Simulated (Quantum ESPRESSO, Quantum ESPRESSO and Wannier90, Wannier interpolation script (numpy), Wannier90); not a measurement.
**Spin Hall response of 2H NiSe2 monolayer**

Aim: the intrinsic spin Hall conductivity of 2H NiSe2 monolayer and its change with filling.

Main program and level: Quantum ESPRESSO and Wannier90; PBE, plane waves, spinors with spin–orbit coupling; Wannier interpolation.

## 1. The starting structure

The cell holds 3 atoms: 1 Ni and 2 Se. Cell: a = 3.109 Å, b = 3.109 Å, c = 16.160 Å, α = 90.0°, β = 90.0°, γ = 120.0°. own sheet built from covalent radii, 13 A of vacuum; start for a relaxation. Vacuum lies along c.

 

## 2. Coarse relaxation

The built sheet is only a guess, so atoms and in-plane cell are relaxed first, cheaply: no spin–orbit coupling and a coarse mesh. The height of the cell is held.

File relax.in:

```
&control
  calculation = 'vc-relax', prefix = 'w', outdir = './tmp', pseudo_dir = './pseudo', forc_conv_thr = 2e-03, etot_conv_thr = 1e-5, nstep = 45
/
&system
  ibrav = 0, nat = 3, ntyp = 2
  ecutwfc = 88
  occupations = 'smearing', smearing = 'fd', degauss = 0.003675
/
&electrons
  conv_thr = 1e-09, mixing_beta = 0.4, electron_maxstep = 100
/
&ions
/
&cell
  cell_dofree = '2Dxy', press_conv_thr = 2.0
/
CELL_PARAMETERS angstrom
 3.1085600000 0.0000000000 0.0000000000
 -1.5542800000 2.6920920000 0.0000000000
 0.0000000000 0.0000000000 16.1600000000
ATOMIC_SPECIES
 Ni 1.0 Ni.upf
 Se 1.0 Se.upf
ATOMIC_POSITIONS crystal
 Ni 0.0000000000 0.0000000000 0.5000000000
 Se 0.3333333300 0.6666666700 0.5977798900
 Se 0.3333333300 0.6666666700 0.4022201100
K_POINTS automatic
 6 6 1 0 0 0
```

Launch:

```console
> OMP_NUM_THREADS=1 mpirun -n 4 pw.x -nk 4 -in relax.in > relax.out
```

Log:

```text
[excerpt: banner, timings and solver notes left out]
Program PWSCF v.7.5 starts
     bravais-lattice index     =            0
     lattice parameter (alat)  =       5.8743  a.u.
     unit-cell volume          =     912.6140 (a.u.)^3
     number of atoms/cell      =            3
     number of atomic types    =            2
     number of electrons       =        50.00
     number of Kohn-Sham states=           30
[...]
Called by electrons:
     Called by c_bands:
     Called by *egterg:
     Called by h_psi:
                                        0.00s GPU  (    1025 calls)
     General routines
     Parallel routines
=------------------------------------------------------------------------------=
   JOB DONE.
=------------------------------------------------------------------------------=
=------------------------------------------------------------------------------=
   JOB DONE.
=------------------------------------------------------------------------------=
[key lines of the parts left out:]
!    total energy              =    -820.53451164 Ry
the Fermi energy is     1.3608 ev
convergence has been achieved in  14 iterations
```

Wall time 3.1 min (4 MPI ranks of Arm Neoverse V1, shared host).

Over 12 geometries the lattice constant goes from 3.109 to 3.303 Å and the thickness between the outer atoms from 3.16 to 2.88 Å; the total force ends at 0.003 eV/Å.

## 3. Relaxation

A finer mesh and a tighter force limit carry the relaxation on; a new start also renews the basis for the changed cell.

File relax.in:

```
&control
  calculation = 'vc-relax', prefix = 'w', outdir = './tmp', pseudo_dir = './pseudo', forc_conv_thr = 4e-04, etot_conv_thr = 1e-5, nstep = 45
/
&system
  ibrav = 0, nat = 3, ntyp = 2
  ecutwfc = 88
  occupations = 'smearing', smearing = 'fd', degauss = 0.003675
/
&electrons
  conv_thr = 1e-09, mixing_beta = 0.4, electron_maxstep = 100
/
&ions
/
&cell
  cell_dofree = '2Dxy', press_conv_thr = 0.5
/
CELL_PARAMETERS angstrom
 3.3025053818 0.0000000000 0.0000000000
 -1.6512526909 2.8600535568 0.0000000000
 0.0000000000 0.0000000000 16.1600000000
ATOMIC_SPECIES
 Ni 1.0 Ni.upf
 Se 1.0 Se.upf
ATOMIC_POSITIONS crystal
 Ni 0.0000000000 -0.0000000000 0.5000000000
 Se 0.3333333333 0.6666666667 0.5891219131
 Se 0.3333333333 0.6666666667 0.4108780869
K_POINTS automatic
 8 8 1 0 0 0
```

Log:

```text
[excerpt: banner, timings and solver notes left out]
[banner, memory and clock lines left out]
     bravais-lattice index     =            0
     lattice parameter (alat)  =       6.2408  a.u.
     unit-cell volume          =    1030.0437 (a.u.)^3
     number of atoms/cell      =            3
     number of atomic types    =            2
     number of electrons       =        50.00
     number of Kohn-Sham states=           30
[...]
total   stress  (Ry/bohr**3)                   (kbar)     P=        2.88
   0.00003448   0.00000000  -0.00000000            5.07        0.00       -0.00
   0.00000000   0.00003448  -0.00000000            0.00        5.07       -0.00
   0.00000000  -0.00000000  -0.00001026            0.00       -0.00       -1.51
     XML data file, charge density, pseudopotentials, collected wavefunctions
                                        0.00s GPU  (    1910 calls)
                                        0.00s GPU  (    1910 calls)
[key lines of the parts left out:]
!    total energy              =    -820.53985539 Ry
the Fermi energy is     1.1014 ev
convergence has been achieved in  13 iterations
```

The job ended after 6.3 min (4 MPI ranks).

Over 16 geometries the lattice constant goes from 3.303 to 3.419 Å and the thickness between the outer atoms from 2.88 to 2.72 Å; the total force ends at 0.0065 eV/Å.

## 4. The state with spin–orbit coupling

A spin Hall current needs spin–orbit coupling here, so the states are spinors from the start. The run fixes the density and the energy scale for the windows of the Wannier step.

File scf.in:

```
&control
  calculation = 'scf', prefix = 'w', outdir = './tmp', pseudo_dir = './pseudo'
/
&system
  ibrav = 0, nat = 3, ntyp = 2
  ecutwfc = 83
  occupations = 'smearing', smearing = 'mp', degauss = 0.009996
  nbnd = 59
  noncolin = .true., lspinorb = .true.
/
&electrons
  conv_thr = 1e-09, mixing_beta = 0.1, mixing_mode = 'plain', electron_maxstep = 100
/
CELL_PARAMETERS angstrom
 3.41866809 0.00000000 0.00000000
 -1.70933404 2.96065341 0.00000000
 0.00000000 0.00000000 16.16000000
ATOMIC_SPECIES
 Ni 1.0 Ni.upf
 Se 1.0 Se.upf
ATOMIC_POSITIONS crystal
 Ni -0.00000000 -0.00000000 0.50000000
 Se 0.33333333 0.66666667 0.58428131
 Se 0.33333333 0.66666667 0.41571869
K_POINTS automatic
 7 7 1 0 0 0
```

Launch:

```console
> OMP_NUM_THREADS=1 mpirun -n 4 pw.x -nk 4 -in scf.in > scf.out
```

Log:

```text
[excerpt: banner, timings and solver notes left out]
[banner, memory and clock lines left out]
     bravais-lattice index     =            0
     lattice parameter (alat)  =       6.4603  a.u.
     unit-cell volume          =    1103.7799 (a.u.)^3
     number of atoms/cell      =            3
     number of atomic types    =            2
     number of electrons       =        50.00
     number of Kohn-Sham states=           59
     kinetic-energy cutoff     =      83.0000  Ry
     charge density cutoff     =     332.0000  Ry
     scf convergence threshold =      1.0E-09
     mixing beta               =       0.1000
     number of iterations used =            8  plain     mixing
     Exchange-correlation= PBE
                           (   1   4   3   4   0   0   0)
     Non magnetic calculation with spin-orbit
     celldm(1)=   6.460346  celldm(2)=   0.000000  celldm(3)=   0.000000
     celldm(4)=   0.000000  celldm(5)=   0.000000  celldm(6)=   0.000000
     crystal axes: (cart. coord. in units of alat)
               a(1) = (   1.000000   0.000000   0.000000 )
               a(2) = (  -0.500000   0.866025   0.000000 )
               a(3) = (   0.000000   0.000000   4.726987 )
     reciprocal axes: (cart. coord. in units 2 pi/alat)
               b(1) = (  1.000000  0.577350 -0.000000 )
               b(2) = (  0.000000  1.154701  0.000000 )
               b(3) = (  0.000000 -0.000000  0.211551 )
     PseudoPot. # 1 for Ni read from file:
     ./pseudo/Ni.upf
     Pseudo is Norm-conserving + core correction, Zval = 18.0
     Generated using ONCVPSP code by D. R. Hamann
     PseudoPot. # 2 for Se read from file:
     ./pseudo/Se.upf
     Pseudo is Norm-conserving + core correction, Zval = 16.0
     Generated using ONCVPSP code by D. R. Hamann
     atomic species   valence    mass     pseudopotential
     Ni               18.00     1.00000     Ni( 1.00)
     Se               16.00     1.00000     Se( 1.00)
     12 Sym. Ops. (no inversion) found
   Cartesian axes
     site n.     atom                  positions (alat units)
         1        Ni     tau(   1) = (   0.0000000   0.0000000   2.3634936  )
         2        Se     tau(   2) = (  -0.0000000   0.5773503   2.7618902  )
         3        Se     tau(   3) = (  -0.0000000   0.5773503   1.9650969  )
     number of k points=     8  Methfessel-Paxton smearing, width (Ry)=  0.0100
                       cart. coord. in units 2pi/alat
        k(    1) = (   0.0000000   0.0000000   0.0000000), wk =   0.0204082
[... cut ...]
   -47.9159 -47.9159 -47.9111 -47.9111 -47.8805 -47.8805 -47.8796 -47.8796
   -47.0265 -47.0265 -47.0165 -47.0164 -47.0097 -47.0096 -47.0052 -47.0052
   -46.9785 -46.9785 -46.9781 -46.9781 -13.7506 -13.7495 -11.9341 -11.9338
    -4.2449  -4.2444  -3.5888  -3.5812  -2.5217  -2.4329  -2.2616  -2.1710
    -2.1251  -2.1190  -1.0180  -0.9862  -0.1676  -0.1268   0.3811   0.4011
     0.6488   0.6642   1.0283   1.1024   2.1206   2.1209   5.9104   5.9136
     6.5819   6.5820   7.3431
          k = 0.1429 0.4124 0.0000 ( 14089 PWs)   bands (ev):
  -102.5102-102.5102 -64.4003 -64.4002 -62.3148 -62.3148 -62.0217 -62.0215
   -47.9158 -47.9157 -47.9111 -47.9110 -47.8802 -47.8801 -47.8794 -47.8793
   -47.0263 -47.0262 -47.0163 -47.0162 -47.0098 -47.0096 -47.0053 -47.0052
   -46.9781 -46.9780 -46.9776 -46.9775 -13.1925 -13.1892 -11.4804 -11.4798
    -4.7667  -4.7505  -3.6565  -3.6411  -3.3208  -3.2679  -2.4802  -2.3909
    -2.2738  -2.2679  -1.1982  -1.1181  -0.8569  -0.8536  -0.3780  -0.3317
     0.1703   0.2568   1.4332   1.4792   2.1104   2.1156   5.9324   5.9480
     7.4703   7.4900   7.6576
          k = 0.1429 0.5774 0.0000 ( 14058 PWs)   bands (ev):
  -102.5101-102.5101 -64.4004 -64.4003 -62.3149 -62.3148 -62.0221 -62.0219
   -47.9158 -47.9156 -47.9111 -47.9109 -47.8800 -47.8799 -47.8793 -47.8792
   -47.0262 -47.0261 -47.0162 -47.0161 -47.0098 -47.0096 -47.0053 -47.0052
   -46.9779 -46.9778 -46.9773 -46.9772 -12.8984 -12.8936 -11.2455 -11.2447
    -5.2984  -5.2766  -3.8091  -3.7528  -3.3961  -3.3951  -2.5615  -2.4765
    -2.3826  -2.3691  -1.1860  -1.1393  -1.0941  -1.0055  -0.7009  -0.6014
     0.0426   0.1764   1.5089   1.5375   2.3351   2.3522   5.3119   5.3326
     7.4623   7.4639   8.3518
          k = 0.2857 0.4949 0.0000 ( 14063 PWs)   bands (ev):
  -102.5101-102.5101 -64.4005 -64.4003 -62.3150 -62.3149 -62.0222 -62.0219
   -47.9158 -47.9156 -47.9111 -47.9109 -47.8800 -47.8798 -47.8793 -47.8791
   -47.0262 -47.0261 -47.0162 -47.0160 -47.0098 -47.0095 -47.0054 -47.0051
   -46.9779 -46.9777 -46.9773 -46.9772 -12.8380 -12.8309 -11.1922 -11.1910
    -4.8201  -4.7552  -3.7495  -3.6380  -3.5364  -3.4924  -3.2964  -3.2647
    -2.6162  -2.4587  -1.3127  -1.2715  -1.0649  -0.9955  -0.8001  -0.7052
     0.1521   0.3009   0.9930   1.0249   2.3879   2.4121   5.8830   5.8957
     7.0196   7.0477   8.7450
     the Fermi energy is     1.0908 ev
!    total energy              =    -820.40493224 Ry
     estimated scf accuracy    <          5.1E-10 Ry
     smearing contrib. (-TS)   =      -0.00038948 Ry
     internal energy E=F+TS    =    -820.40454277 Ry
     The total energy is F=E-TS. E is the sum of the following terms:
     one-electron contribution =   -2932.66120543 Ry
     hartree contribution      =    1463.18137577 Ry
     xc contribution           =    -139.63532103 Ry
     ewald contribution        =     788.71060792 Ry
     convergence has been achieved in  18 iterations
     XML data file, charge density, pseudopotentials, collected wavefunctions
                                        0.00s GPU  (     150 calls)
                                        0.00s GPU  (     150 calls)
```

Wall time 1.9 min (4 MPI ranks).

Read from the output:

| Item | Value |
| --- | --- |
| Fermi energy | 1.091 eV |

The run, held to time reversal, converged; its Fermi energy lies at 1.09 eV on this program's zero.

## 5. States along a path

A path that lies mostly off the mesh serves as the test of the interpolation.

File bands.in:

```
&control
  calculation = 'bands', prefix = 'w', outdir = './tmp', pseudo_dir = './pseudo', verbosity = 'low'
/
&system
  ibrav = 0, nat = 3, ntyp = 2
  ecutwfc = 83
  occupations = 'smearing', smearing = 'mp', degauss = 0.009996
  nbnd = 59
  noncolin = .true., lspinorb = .true.
/
&electrons
  conv_thr = 1e-09, mixing_beta = 0.1, mixing_mode = 'plain', electron_maxstep = 100, diago_full_acc = .true.
/
CELL_PARAMETERS angstrom
 3.41866809 0.00000000 0.00000000
 -1.70933404 2.96065341 0.00000000
 0.00000000 0.00000000 16.16000000
ATOMIC_SPECIES
 Ni 1.0 Ni.upf
 Se 1.0 Se.upf
ATOMIC_POSITIONS crystal
 Ni -0.00000000 -0.00000000 0.50000000
 Se 0.33333333 0.66666667 0.58428131
 Se 0.33333333 0.66666667 0.41571869
K_POINTS crystal_b
4
 0.00000000 0.00000000 0.00000000 10
 0.50000000 0.00000000 0.00000000 10
 0.33333333 0.33333333 0.00000000 10
 0.00000000 0.00000000 0.00000000 10
```

Launch:

```console
> OMP_NUM_THREADS=1 mpirun -n 4 pw.x -nk 4 -in bands.in > bands.out
```

Log:

```text
[excerpt: banner, timings and solver notes left out]
[banner, memory and clock lines left out]
     bravais-lattice index     =            0
     lattice parameter (alat)  =       6.4603  a.u.
     unit-cell volume          =    1103.7799 (a.u.)^3
     number of atoms/cell      =            3
     number of atomic types    =            2
     number of electrons       =        50.00
     number of Kohn-Sham states=           59
     kinetic-energy cutoff     =      83.0000  Ry
     charge density cutoff     =     332.0000  Ry
     Exchange-correlation= PBE
[...]
-47.9158 -47.9158 -47.9110 -47.9110 -47.8808 -47.8808 -47.8798 -47.8798
   -47.0266 -47.0266 -47.0166 -47.0166 -47.0094 -47.0094 -47.0050 -47.0050
   -46.9789 -46.9789 -46.9787 -46.9787 -14.3389 -14.3389 -12.4196 -12.4196
    -4.8100  -4.8100  -2.2936  -2.2936  -2.2868  -2.2868  -1.8488  -1.8488
    -1.7093  -1.7093  -0.6916  -0.6916  -0.1072  -0.1072   1.9527   1.9527
     2.1067   2.1067   2.1099   2.1099   2.4465   2.4465   4.8613   4.8613
     5.6056   5.6056   5.7442
     XML data file, pseudopotentials, collected wavefunctions
                                        0.00s GPU  (     446 calls)
                                        0.00s GPU  (     446 calls)
```

The job ended after 4.3 min (4 MPI ranks).

## 6. Non-self-consistent run

This interface needs every point of a uniform mesh, without symmetry, and many empty states for the outer window.

File nscf.in:

```
&control
  calculation = 'nscf', prefix = 'w', outdir = './tmp', pseudo_dir = './pseudo', verbosity = 'low'
/
&system
  ibrav = 0, nat = 3, ntyp = 2
  ecutwfc = 83
  occupations = 'smearing', smearing = 'mp', degauss = 0.009996
  nbnd = 122
  noncolin = .true., lspinorb = .true.
  nosym = .true., noinv = .true.
/
&electrons
  conv_thr = 1e-09, mixing_beta = 0.1, mixing_mode = 'plain', electron_maxstep = 100, diago_full_acc = .true.
/
CELL_PARAMETERS angstrom
 3.41866809 0.00000000 0.00000000
 -1.70933404 2.96065341 0.00000000
 0.00000000 0.00000000 16.16000000
ATOMIC_SPECIES
 Ni 1.0 Ni.upf
 Se 1.0 Se.upf
ATOMIC_POSITIONS crystal
 Ni -0.00000000 -0.00000000 0.50000000
 Se 0.33333333 0.66666667 0.58428131
 Se 0.33333333 0.66666667 0.41571869
K_POINTS crystal
25
 0.0000000000 0.0000000000 0.0000000000 0.04000000
 0.0000000000 0.2000000000 0.0000000000 0.04000000
 0.0000000000 0.4000000000 0.0000000000 0.04000000
 ... (the rest of the uniform mesh)
```

Launch:

```console
> OMP_NUM_THREADS=1 mpirun -n 4 pw.x -nk 4 -in nscf.in > nscf.out
```

Log:

```text
[excerpt: banner, timings and solver notes left out]
[banner, memory and clock lines left out]
     bravais-lattice index     =            0
     lattice parameter (alat)  =       6.4603  a.u.
     unit-cell volume          =    1103.7799 (a.u.)^3
     number of atoms/cell      =            3
     number of atomic types    =            2
     number of electrons       =        50.00
     number of Kohn-Sham states=          122
     kinetic-energy cutoff     =      83.0000  Ry
     charge density cutoff     =     332.0000  Ry
[...]
15.6502  15.6503  15.7198  15.7215  16.0982  16.0997  16.1106  16.1144
    16.8312  16.8402  17.7578  17.7855  18.2364  18.2380  18.6369  18.6412
    18.8012  18.8141  18.9656  18.9810  19.3201  19.3226  19.8240  19.8267
    21.5006  21.5047  21.5259  21.5334  21.7593  21.7597  22.3266  22.3275
    22.3518  22.3562
     the Fermi energy is     1.1606 ev
     (compare with:     1.0908 eV, computed in scf)
     XML data file, pseudopotentials, collected wavefunctions
                                        0.00s GPU  (     445 calls)
                                        0.00s GPU  (     445 calls)
```

The job ended after 11 min (4 MPI ranks).

## 7. Overlaps, projections and spin matrices

Overlaps between neighbouring points give spreads and the position operator; the spin matrices serve the spin current.

File pw2wan.in:

```
&inputpp
  outdir = './tmp', prefix = 'w', seedname = 'w'
  write_mmn = .true., write_amn = .true., write_spn = .true., spn_formatted = .true.
/
```

Launch:

```console
> OMP_NUM_THREADS=1 mpirun -n 4 pw2wannier90.x -in pw2wan.in > pw2wannier90.out
```

Log:

```text
[excerpt: banner, timings and solver notes left out]
[banner, memory and clock lines left out]
     Reading nscf_save data
     ./tmp/w.save/
     IMPORTANT: XC functional enforced from input :
     Exchange-correlation= PBE
                           (   1   4   3   4   0   0   0)
     Any further DFT definition will be discarded
     Please, verify this is what you really want
     Reading collected, re-writing distributed wavefunctions
      Spin CASE ( non-collinear )
  Wannier mode is: standalone
  -----------------
  *** Reading nnkp
  -----------------
[...]
0.000000    0.000000    2.363494  2  1  1    1.000000
[... cut ...]
  *** Compute  A projections
  Number of local k points =       25
  AMN calculated
  ---------------
  *** Compute  M
  ---------------
  Number of local k points =       25
  MMN calculated
  ------------------
  *** Compute  Spin
  ------------------
  Number of local k points =       25
  SPIN calculated
  *** Orbital terms are not computed
  *** SHC terms are not computed
  ----------------
  *** Write bands
  ----------------
  *** Plot info is not printed
  *** Parity info is not printed
  ------------
  *** Stop pp
  ------------
     Internal routines:
     Internal routines:
```

It took 64 s on 4 MPI ranks.

(Continued in part 2 of 3.)

[Logs and program files are shortened in this print: banners, set-up blocks, solver, clock and traceback lines can be left out without a mark of their own.]

[Logs are printed without paths, hosts, clocks, repeated set-up lines and the standing remarks that a program may print on its own settings, such as how far it seeks lower states.]

[Hosts, paths, dates, database ids (printed as entryN), source tags and the programs' standing remarks are cut or masked in the printed files.]

[Where a cell is said to come from a database of computed structures, the database is the Materials Project.]

[Lattice constants of own cells that a recipe calls measured were typed without a cited source.]
